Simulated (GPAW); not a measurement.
# Collinear magnetic orders of free-standing square Fe monolayer, spacing 2.394 A with GPAW, part 2 of 2

Aim: find out whether free-standing square Fe monolayer, spacing 2.394 A carries moments, and which collinear order costs least.

GPAW 26.7.0; PBE; plane waves with GPAW's PAW setups, scalar-relativistic.

So far, largest spin moment in the augmentation sphere (μB): step 2 (order 1, typed as ferro +) 2.74; step 3 (start 2: antiferro q=(1/2,1/2,0) +-) 2.40; step 4 (run 3 (antiferro q=(0,1/2,0) +-)) 2.55.

## (5) Start 4: no spin polarisation

This run holds no moments, which gives a state to set the others against.

Contents of nospin.py:

```python
import json
import numpy as np
from ase import Atoms
from ase.parallel import paropen, parprint
from gpaw import GPAW

atoms = Atoms(['Fe'],
    cell=[[2.394, 0.0, 0.0],
         [0.0, 2.394, 0.0],
         [0.0, 0.0, 14.0]],
    scaled_positions=[[0.0, 0.0, 0.5]],
    pbc=True)
atoms.calc = GPAW(mode={'name': 'pw', 'ecut': 550},
    xc='PBE',
    kpts={'size': (12, 12, 1), 'gamma': True},
    occupations={'name': 'methfessel-paxton', 'width': 0.1},
    convergence={'density': 1e-05, 'energy': 1e-05},
    maxiter=200,
    symmetry={'tolerance': 1e-4},
    txt='nospin.txt')
e = atoms.get_potential_energy(force_consistent=True)
res = {'free_energy': e, 'energy_sigma0': atoms.get_potential_energy(), 'fermi_energy': atoms.calc.get_fermi_level()}
parprint(f'free energy: {e:.6f} eV')
atoms.calc.write('nospin.gpw')
with paropen('results.json', 'w') as f:
    json.dump(res, f)
```

Run with:

```console
> OMP_NUM_THREADS=1 python3 nospin.py > nospin.log
```

Numbers of over 12 decimals in the logs are rounded to 6 here.

The program printed:

```text
free energy: -6.376499 eV

--- nospin.txt ---
Input parameters:
  mode=PW(ecut=550),
  convergence={'density': 1e-05, 'energy': 1e-05},
  kpts=MonkhorstPack(size=(12, 12, 1), gamma=True),
  maxiter=200,
  occupations=Occupations(name='methfessel-paxton', width=0.1),
  symmetry=Symmetry(tolerance=0.0001),
  xc=XC(name='PBE')

Diagonalizing LCAO Hamiltonian
Converting LCAO to pw mode
  .-----.
 *|     |
 ||     |
[...]
|------------|---------------|-----------|
|          0 |        -7.964 |     2.000 |
|          1 |        -5.649 |     2.000 |
|          2 |        -4.103 |     2.000 |
|          3 |        -2.452 |     0.000 |
|          4 |        -2.452 |     0.000 |
|          5 |        -2.092 |     0.000 |
|          6 |        -2.059 |     0.000 |
|          7 |         1.811 |     0.000 |
|          8 |         2.807 |     0.000 |

No gap
No difference between direct/indirect transitions


[key lines of the parts left out:]
Free energy:      -6.376499
Converged in 13 steps
dipole moment: (-5.819700, -5.819700, -0.000069)  # |e|*Ang
Fermi level: -2.898
```

Run time: 8 s. Hardware: 1 MPI rank of Arm Neoverse V2, shared host; peak memory 0.16 GiB.

This step gave:

```yaml
final_state: non-magnetic (no spin polarisation)
```

It lies 775 meV a seeded atom over the first start.

## (6) Another try

A slip in the input shows what the program catches and what it lets pass.

Contents of run.py:

```python
import json
import numpy as np
from ase import Atoms
from ase.parallel import paropen, parprint
from gpaw import GPAW

atoms = Atoms(['Fe'],
    cell=[[2.394, 0.0, 0.0],
         [0.0, 2.394, 0.0],
         [0.0, 0.0, 14.0]],
    scaled_positions=[[0.0, 0.0, 0.5]],
    pbc=True,
    magmoms=[2.8])
atoms.set_cell(atoms.cell * 1.8897, scale_atoms=True)
atoms.calc = GPAW(mode={'name': 'pw', 'ecut': 550},
    xc='PBE',
    kpts={'size': (12, 12, 1), 'gamma': True},
    occupations={'name': 'methfessel-paxton', 'width': 0.1},
    convergence={'density': 1e-05, 'energy': 1e-05},
    maxiter=100,
    symmetry={'tolerance': 1e-4},
    txt='run.txt')
e = atoms.get_potential_energy(force_consistent=True)
res = {'free_energy': e, 'energy_sigma0': atoms.get_potential_energy(), 'fermi_energy': atoms.calc.get_fermi_level()}
res['moments'] = atoms.get_magnetic_moments().tolist()
res['total'] = atoms.get_magnetic_moment()
parprint('site moments (muB):', np.round(res['moments'], 3))
parprint(f"total moment: {res['total']:.3f} muB")
parprint(f'free energy: {e:.6f} eV')
atoms.calc.write('run.gpw')
with paropen('results.json', 'w') as f:
    json.dump(res, f)
```

Run with:

```console
> OMP_NUM_THREADS=1 python3 run.py > run.log
```

The program printed:

```text
site moments (muB): [3.371]
total moment: 4.000 muB
free energy: -4.427700 eV

--- run.txt ---
Input parameters:
  mode=PW(ecut=550),
  convergence={'density': 1e-05, 'energy': 1e-05},
  kpts=MonkhorstPack(size=(12, 12, 1), gamma=True),
  maxiter=100,
  occupations=Occupations(name='methfessel-paxton', width=0.1),
  symmetry=Symmetry(tolerance=0.0001),
  xc=XC(name='PBE')

Diagonalizing LCAO Hamiltonian
Converting LCAO to pw mode
    .----------.
   /|          |
  / |          |
 *  |          |
 |  |          |
 |  |          |
 |  |          |
 |  |          |
 |  |          |
 |  |          |
 |  |          |
 |  |          |
[...]
Fe |          |
[...]
|  |          |
 |  |          |
 |  |          |
 |  |          |
 |  |          |
 |  .----------.
 | /          /
 |/          /
 *----------*

Atoms  # Å, Bohr magnetons
|   | symbol |        x |        y |         z |    initial magnetic moments |
|---|--------|----------|----------|-----------|-----------------------------|
| 0 |     Fe | 0.000000 | 0.000000 | 13.227900 | ( 0.0000,  0.0000,  2.8000) |

Number of symmetries: 16

BZ-sampling:
  Number of BZ points: 144
  Number of IBZ points: 28

  Monkhorst-Pack size: [12, 12, 1]
  Monkhorst-Pack shift: [0.041667, 0.041667, 0.0]

Plane wave coefficients: 15917
Cutoff: 550.0 eV

Spin-components: 2 (collinear spins)
Bands:           9
Projectors:      6
Spin-degeneracy: 1
Datatype:        complex128

Parallelization:
  kpt:    1
  domain: 1
  band:   1

Density:
  Valence electrons: 8.0
  Components: 2
  Grid points: [ 25  25 144]
  Charge: 0.0  # |e|

Potential:
  Grid points: [ 25  25 144]

[... setups left out ...]
Reference energy: -34619.454600  # eV

convergence criteria:
- Maximum integral of absolute [dens]ity change: 1e-05 electrons / valence electron
- Maximum [total energy] change in last 3 cyles: 1e-05 eV / valence electron
- Maximum integral of absolute [eigenst]ate change: 4e-08 eV^2 / valence electron
maximum number of iterations: 100

SCF iterations
|iter     |      energy | eigst |  dens |  magmom |
|---------|-------------|-------|-------|---------|
|iter:   1|       0s |   -4.915671 | -0.65 |       |  +2.8049|
|iter:   2|       7s |   -3.955665 | -1.00 | -0.42 |  +2.7843|
|iter:   3|      14s |   -3.833162 | -1.40 | -0.67 |  +2.8723|
|iter:   4|      21s |   -3.923867 | -2.72 | -0.80 |  +3.0967|
|iter:   5|      28s |   -4.072339 | -2.19 | -0.87 |  +3.5634|
|iter:   6|      35s |   -4.221286 | -2.06 | -1.08 |  +3.9887|
|iter:   7|      42s |   -4.311983 | -2.54 | -1.22 |  +3.9679|
|iter:   8|      49s |   -4.390843 | -2.43 | -1.35 |  +3.9950|
|iter:   9|      56s |   -4.395525 | -2.17 | -1.37 |  +4.0155|
|iter:  10|      62s |   -4.409868 | -2.34 | -1.59 |  +4.0218|
|iter:  11|      69s |   -4.410358 | -3.73 | -2.11 |  +4.0162|
|iter:  12|      76s |   -4.410098 | -4.03 | -2.25 |  +4.0106|
|iter:  13|      83s |   -4.410128 | -4.91 | -2.62 |  +4.0034|
|iter:  14|      90s |   -4.410169c| -5.47 | -2.96 |  +4.0016|
|iter:  15|      96s |   -4.410199c| -5.50 | -3.19 |  +3.9999|
|iter:  16|     103s |   -4.410194c| -6.05 | -3.41 |  +3.9998|
|iter:  17|     110s |   -4.410198c| -7.43c| -4.27 |  +3.9999|
|iter:  18|     117s |   -4.410198c| -7.47c| -4.29 |  +3.9998|
|iter:  19|     120s |   -4.410198c| -7.53c| -4.50 |  +3.9999|
|iter:  20|     123s |   -4.410198c| -8.40c| -5.17c|  +3.9999|

Converged in 20 steps
Energy contributions relative to reference atoms: (reference = -34619.454600)

Energy contributions:
  Kinetic:          17.288743
  Coulomb:         -14.109158
  Zero:             -0.090019
  External:          0.000000
  Xc:               -7.482262
  Entropy:          -0.035004
  Spinorbit:         0.000000
  ----------------------------
  Free energy:      -4.427700
  Extrapolated:     -4.410198

dipole moment: (-10.878538, -10.878538, -0.000130)  # |e|*Ang

Total magnetic moment: (0.000000, 0.000000, 3.999855)

Local magnetic moments
|        x |        y |        z |
|----------|----------|----------|
| 0.000000 | 0.000000 | 3.371268 |  # Fe   0

Fermi level: -3.804
Eigenvalues  # (at kpt = [-0.000, -0.000, 0.000])
| band index |      eig [eV] | occ [0-1] |      eig [eV] | occ [0-1] |
|------------|---------------|-----------|---------------|-----------|
|          0 |        -6.873 |     1.000 |        -4.839 |     1.000 |
|          1 |        -6.852 |     1.000 |        -3.995 |     0.996 |
|          2 |        -6.852 |     1.000 |        -3.875 |     0.840 |
|          3 |        -6.308 |     1.000 |        -2.847 |     0.000 |
|          4 |        -6.177 |     1.000 |        -2.827 |     0.000 |
|          5 |        -5.716 |     1.000 |        -2.827 |     0.000 |
|          6 |        -1.817 |     0.000 |        -1.314 |     0.000 |
|          7 |         0.122 |     0.000 |         0.168 |     0.000 |
|          8 |         0.467 |     0.000 |         0.504 |     0.000 |

No gap
No difference between direct/indirect transitions
```

Elapsed: 2.2 min, on 1 MPI rank; peak memory 0.58 GiB.

Convergence was reached, yet the input spoils the result.

The fault in the input: a cell typed in bohr.

The largest moment is 3.37 μB against 2.74 μB in the first run, and the free energy lies +2.72 eV from it.

The script takes ångström, so this cell is 1.89 times too wide.

## (7) Ranking

These are free energies at a smearing of 0.1 eV, so its entropy term is in the differences. They are divided by the number of seeded atoms, so that cells of unlike size compare. Wavevectors q in the names are fractions of the reciprocal vectors of the first run's cell.

Orders:

```csv
start,final state,typed order kept,energy over the lowest (meV a seeded atom),largest site moment (μB),net moment (μB a primitive cell),mesh matched,CPU time (s)
ferro +,ferromagnetic,yes,0,2.739,2.838,yes,14.84
"antiferro q=(1/2,1/2,0) +-",antiferromagnetic,yes,307.6,2.402,0,yes,126.3
"antiferro q=(0,1/2,0) +-",antiferromagnetic,yes,156,2.553,0,yes,60.69
no spin polarisation,non-magnetic,-,774.6,0,0,yes,7.97
```

## (8) Summary of results

```json
{"lowest state found": "ferromagnetic (typed ferro +)", "largest site moment": "2.74 μB", "next state": "antiferromagnetic, 156 meV a seeded atom higher", "energy gained by spin polarisation": "775 meV a seeded atom"}
```

In words: The lowest state found is ferromagnetic, reached from the start ferro +, with moments up to 2.74 μB. The next state costs 156 meV a seeded atom. Only 4 starts are shown; other collinear patterns, canted and longer-period orders are not. The smearing is not Fermi–Dirac, so its width is no temperature.

[Logs and program files are shortened in this print: banners, set-up blocks, solver, clock and traceback lines can be left out without a mark of their own.]

[Logs are printed without paths, hosts, clocks, repeated set-up lines and the standing remarks that a program may print on its own settings, such as how far it seeks lower states.]

[Hosts, paths, dates, database ids (printed as entryN), source tags and the programs' standing remarks are cut or masked in the printed files.]

[Where a cell is said to come from a database of computed structures, the database is the Materials Project.]
